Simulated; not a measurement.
# Gap series from Al(100) / 3.5 Å vacuum / Al(100), part 2 of 2

Wanted: the decay constant and apparent barrier from a series of gaps about Al(100) / 3.5 Å vacuum / Al(100).

unnamed code; plane-wave DFT, PBE, PAW files; density and current solved under bias between two reservoirs (Landauer), atoms on ideal sites.

So far, voltage drop at 0.25 V (V): step 2 (the sweep at 3.5 Å) 0.174; step 3 (another cell, gap 4.5 A, plane to plane) 0.207.

### Step 4. The sweep at 5.5 Å, gap 5.5 A, plane to plane

The electrodes are moved to 5.5 Å; the physical settings stay.

The cell differs from the one that the last finished run ended in (c 63.028 → 64.028 Å).

input.yaml reads:

```yaml
crystal:
  lattice:
    - [2.862347037, 0.0, 0.0]
    - [0.0, 2.862347037, 0.0]
    - [0.0, 0.0, 64.02767]
  atoms:
    - { symbol: Al, position: [0.0, 0.0, 0.1093277328] }
    - { symbol: Al, position: [0.5, 0.5, 0.1409388316] }
    - { symbol: Al, position: [0.0, 0.0, 0.1725499304] }
    - { symbol: Al, position: [0.5, 0.5, 0.2041610291] }
    - { symbol: Al, position: [0.0, 0.0, 0.2357721279] }
    - { symbol: Al, position: [0.5, 0.5, 0.2673832267] }
    - { symbol: Al, position: [0.0, 0.0, 0.2989943254] }
    - { symbol: Al, position: [0.5, 0.5, 0.3306054242] }
    - { symbol: Al, position: [0.0, 0.0, 0.362216523] }
    - { symbol: Al, position: [0.5, 0.5, 0.3938276217] }
    - { symbol: Al, position: [0.0, 0.0, 0.4254387205] }
    - { symbol: Al, position: [0.5, 0.5, 0.4570498192] }
    - { symbol: Al, position: [0.5, 0.5, 0.5429501808] }
    - { symbol: Al, position: [0.0, 0.0, 0.5745612795] }
    - { symbol: Al, position: [0.5, 0.5, 0.6061723783] }
    - { symbol: Al, position: [0.0, 0.0, 0.637783477] }
    - { symbol: Al, position: [0.5, 0.5, 0.6693945758] }
    - { symbol: Al, position: [0.0, 0.0, 0.7010056746] }
    - { symbol: Al, position: [0.5, 0.5, 0.7326167733] }
    - { symbol: Al, position: [0.0, 0.0, 0.7642278721] }
    - { symbol: Al, position: [0.5, 0.5, 0.7958389709] }
    - { symbol: Al, position: [0.0, 0.0, 0.8274500696] }
    - { symbol: Al, position: [0.5, 0.5, 0.8590611684] }
    - { symbol: Al, position: [0.0, 0.0, 0.8906722672] }
kpoints:
  mp_grid: { grid: [7, 7, 1] }
hamiltonian:
  xc: pbe
scf:
  occupations: { method: fermi_dirac, width: 0.1 }
  max_iter: 80
output:
  current_voltage:
    leads: [[5, 7], [17, 19]]
    bias: [0.25, 0.5, 1.0]
    kmesh: [14, 14]
    de: 0.036
    electrode_ends: [11, 12]
  write_potential: true
  write_density: true
  volumetric_format: npy
```

On the command line:

```sh
> dft run input.yaml --threads 8 --pin off --max-ram 14336MiB --backend cpu --events-out ev --progress --plain --runs-dir out
```

Numbers of over 12 decimals in the logs are rounded to 6 here.

Output:

```text
[...]
Crystal: 24 atoms, lattice volume = 524.581 Å³
Basis set: ecut = 420 eV, 10273 PW (Γ)
Bands: 60, of which v1, the nominal top of the filled ones, is band 36 counted from 1 (35 counted from 0)
Symmetry: 16 space group operations
[...]
k-points: 10 of 49
[...]
k-point 9: bands = [... 32 lower, 4.1985, 4.1996, 4.4534, 4.4547, 4.8859, 4.8863, 4.8881, 4.8926, ... 20 higher]
--- Current–voltage curve ---
[...]
electrodes : end at 29.26 and 34.76 Å
  density    : 109 bands, filled at a thermal energy of 1.000e-1 eV; current at 300 K
[...]
+1     1.2408e-6           1.5150e-6            1.2561e-6      9.8489e-10     +0.982           1.72e-2           52.0   7
  At 0 V the conductance is 1.1045e-6 S, 1.3482e13 S/m².
[key lines of the parts left out:]
SCF converged after 7 iterations
Free energy (F): -12898.621955 eV
Fermi energy:    5.034775 eV
```

Elapsed: 2.1 min, on 8 threads of Arm Neoverse V2, shared host; peak memory 3 GiB; 13 min of CPU time.

Numbers from this step:

- free energy: -12898.6220 eV
- energy at zero smearing: -12898.4699 eV
- Fermi energy: 5.035 eV
- conductance at 0 V: 1.35e13 S/m²
- conductance at 0 V per cell: 0.01426 G₀
- current at 0.25 V: 3.29e-7 A
- voltage drop at 0.25 V: 0.2384 V
- current at 0.5 V: 6.95e-7 A
- voltage drop at 0.5 V: 0.4822 V
- current at 1 V: 1.24e-6 A
- voltage drop at 1 V: 0.9820 V
- I/V at the lowest positive bias, per cell: 0.01697 G₀

Cell area 8.193 Å². Table of current through one cell, I by bias:

```csv
bias (V),"current through one cell, I (μA)"
0.000,0
0.250,0.329
0.500,0.695
1.000,1.24
```

I/V at 0.25 V is 0.01697 G0 per cell, against 0.09956 at 4.5 Å.

### Step 5. The sweep at 6.5 Å, gap 6.5 A, plane to plane

The gap changes to 6.5 Å.

The cell differs from the one that the last finished run ended in (c 64.028 → 65.028 Å).

input.yaml reads:

```yaml
crystal:
  lattice:
    - [2.862347037, 0.0, 0.0]
    - [0.0, 2.862347037, 0.0]
    - [0.0, 0.0, 65.02767]
  atoms:
    - { symbol: Al, position: [0.0, 0.0, 0.1076464834] }
    - { symbol: Al, position: [0.5, 0.5, 0.1387714645] }
    - { symbol: Al, position: [0.0, 0.0, 0.1698964456] }
    - { symbol: Al, position: [0.5, 0.5, 0.2010214267] }
    - { symbol: Al, position: [0.0, 0.0, 0.2321464078] }
    - { symbol: Al, position: [0.5, 0.5, 0.2632713889] }
    - { symbol: Al, position: [0.0, 0.0, 0.29439637] }
    - { symbol: Al, position: [0.5, 0.5, 0.3255213511] }
    - { symbol: Al, position: [0.0, 0.0, 0.3566463322] }
    - { symbol: Al, position: [0.5, 0.5, 0.3877713134] }
    - { symbol: Al, position: [0.0, 0.0, 0.4188962945] }
    - { symbol: Al, position: [0.5, 0.5, 0.4500212756] }
    - { symbol: Al, position: [0.5, 0.5, 0.5499787244] }
    - { symbol: Al, position: [0.0, 0.0, 0.5811037055] }
    - { symbol: Al, position: [0.5, 0.5, 0.6122286866] }
    - { symbol: Al, position: [0.0, 0.0, 0.6433536678] }
    - { symbol: Al, position: [0.5, 0.5, 0.6744786489] }
    - { symbol: Al, position: [0.0, 0.0, 0.70560363] }
    - { symbol: Al, position: [0.5, 0.5, 0.7367286111] }
    - { symbol: Al, position: [0.0, 0.0, 0.7678535922] }
    - { symbol: Al, position: [0.5, 0.5, 0.7989785733] }
    - { symbol: Al, position: [0.0, 0.0, 0.8301035544] }
    - { symbol: Al, position: [0.5, 0.5, 0.8612285355] }
    - { symbol: Al, position: [0.0, 0.0, 0.8923535166] }
kpoints:
  mp_grid: { grid: [7, 7, 1] }
hamiltonian:
  xc: pbe
scf:
  occupations: { method: fermi_dirac, width: 0.1 }
  max_iter: 80
output:
  current_voltage:
    leads: [[5, 7], [17, 19]]
    bias: [0.25, 0.5, 1.0]
    kmesh: [14, 14]
    de: 0.036
    electrode_ends: [11, 12]
  write_potential: true
  write_density: true
  volumetric_format: npy
```

Output:

```text
[...]
Crystal: 24 atoms, lattice volume = 532.774 Å³
Basis set: ecut = 420 eV, 10437 PW (Γ)
Bands: 60, of which v1, the nominal top of the filled ones, is band 36 counted from 1 (35 counted from 0)
Symmetry: 16 space group operations
[...]
k-points: 10 of 49
[...]
k-point 2: bands = [... 32 lower, 3.7554, 3.7786, 4.1037, 4.1038, 4.6920, 4.6922, 5.3813, 5.3826, ... 20 higher]
  k-point 9: bands = [... 32 lower, 4.0586, 4.0588, 4.3135, 4.3138, 4.7466, 4.7469, 4.7482, 4.7495, ... 20 higher]
--- Current–voltage curve ---
[...]
electrodes : end at 29.26 and 35.76 Å
  density    : 110 bands, filled at a thermal energy of 1.000e-1 eV; current at 300 K
[...]
At 0 V the conductance is 1.5489e-7 S, 1.8906e12 S/m².
[key lines of the parts left out:]
SCF converged after 7 iterations
Free energy (F): -12898.615173 eV
Fermi energy:    4.895046 eV
```

Wall time 2.1 min (8 threads); peak memory 3.1 GiB.

Numbers from this step:

| Item | Value |
| --- | --- |
| free energy | -12898.6152 eV |
| energy at zero smearing | -12898.4628 eV |
| Fermi energy | 4.895 eV |
| conductance at 0 V | 1.89e12 S/m² |
| conductance at 0 V per cell | 0.001999 G₀ |
| current at 0.25 V | 4.48e-8 A |
| voltage drop at 0.25 V | 0.2470 V |
| current at 0.5 V | 9.24e-8 A |
| voltage drop at 0.5 V | 0.4946 V |
| current at 1 V | 1.68e-7 A |
| voltage drop at 1 V | 0.9917 V |
| I/V at the lowest positive bias, per cell | 0.002312 G₀ |

Cell area 8.193 Å². The current through one cell, I by bias:

```csv
bias (V),"current through one cell, I (nA)"
0.000,0
0.250,44.8
0.500,92.4
1.000,168
```

I/V at 0.25 V is 0.002312 G0 per cell, against 0.01697 at 5.5 Å.

By hand for the two widest gaps: β = ln(0.0170/0.00231) / (6.5 − 5.5) Å = 1.99 Å⁻¹, and ħ²β²/8m = 0.9525 eV Å² × β² = 3.78 eV.

### Step 6. Cost and result by level

Times are for 8 threads of Arm Neoverse V2, shared host. The series side by side:

```csv
no.,"gap (A, plane to plane)","I/V at the lowest positive bias, per cell (G₀)",current at 0.25 V (A),current at 0.5 V (A),time,memory (GiB)
1,3.5,0.4376,8.48e-6,1.63e-5,2 min,3.0
2,4.5,0.09956,1.93e-6,3.95e-6,2 min,3.0
3,5.5,0.01697,3.29e-7,6.95e-7,2.1 min,3.0
4,6.5,0.002312,4.48e-8,9.24e-8,2.1 min,3.1
```

The runs together. The transmission per spin at 0 V, zone mean by energy, zero at the Fermi level:

```csv
energy (eV),3.5,4.5,5.5,6.5
-0.288,0.459,0.0836,0.0170,0.00149
-0.252,0.454,0.113,0.0430,0.00391
-0.216,0.467,0.0795,0.0201,0.0419
-0.180,0.435,0.0768,0.0226,0.0212
-0.144,0.446,0.0791,0.0503,0.00237
-0.108,0.454,0.0798,0.0144,0.00163
-0.072,0.478,0.0902,0.0128,0.00168
-0.036,0.476,0.0936,0.0124,0.00171
0.000,0.437,0.137,0.0132,0.00184
0.036,0.455,0.116,0.0144,0.00200
0.072,0.452,0.135,0.0168,0.00225
0.108,0.461,0.104,0.0251,0.00292
0.144,0.503,0.101,0.0477,0.00671
0.180,0.491,0.106,0.0483,0.0236
0.216,0.497,0.145,0.0399,0.0455
0.252,0.425,0.115,0.0429,0.00868
0.288,0.429,0.119,0.0389,0.00332
```

### Step 7. Outcome

* I/V at 0.25 V, gap 3.5 Å: 0.4376 G0 per cell
* I/V at 0.25 V, gap 4.5 Å: 0.09956 G0 per cell
* I/V at 0.25 V, gap 5.5 Å: 0.01697 G0 per cell
* I/V at 0.25 V, gap 6.5 Å: 0.002312 G0 per cell
* decay constant β over all gaps: 1.75 Å⁻¹
* decay constant β between the two widest gaps: 1.99 Å⁻¹
* apparent barrier ħ²β²/8m from the widest gaps: 3.78 eV

What this shows: Between the two widest gaps the current (at 0.25 V) falls by a factor of 7.3 per ångström (β = 2.0 Å⁻¹), an apparent barrier of 3.8 eV. The gaps are counted from plane to plane of nuclei. Over all gaps β is 1.7 Å⁻¹, lower, since the current saturates towards contact (0.44 G0 per cell at 3.5 Å). An apparent barrier under the work function is expected while the two surface potentials overlap. At 1 V the share of the bias that falls between the cuts in the two leads rises from 72 % at 3.5 Å to 99.2 % at 6.5 Å. On every other k-point the current at 5.5 Å differs by up to 47 % (at 0.25 V), so the mesh isn't converged.

[Logs are printed without paths, hosts, clocks, repeated set-up lines and the standing remarks that a program may print on its own settings, such as how far it seeks lower states.]

[Hosts, paths, dates, database ids (printed as entryN), source tags and the programs' standing remarks are cut or masked in the printed files.]
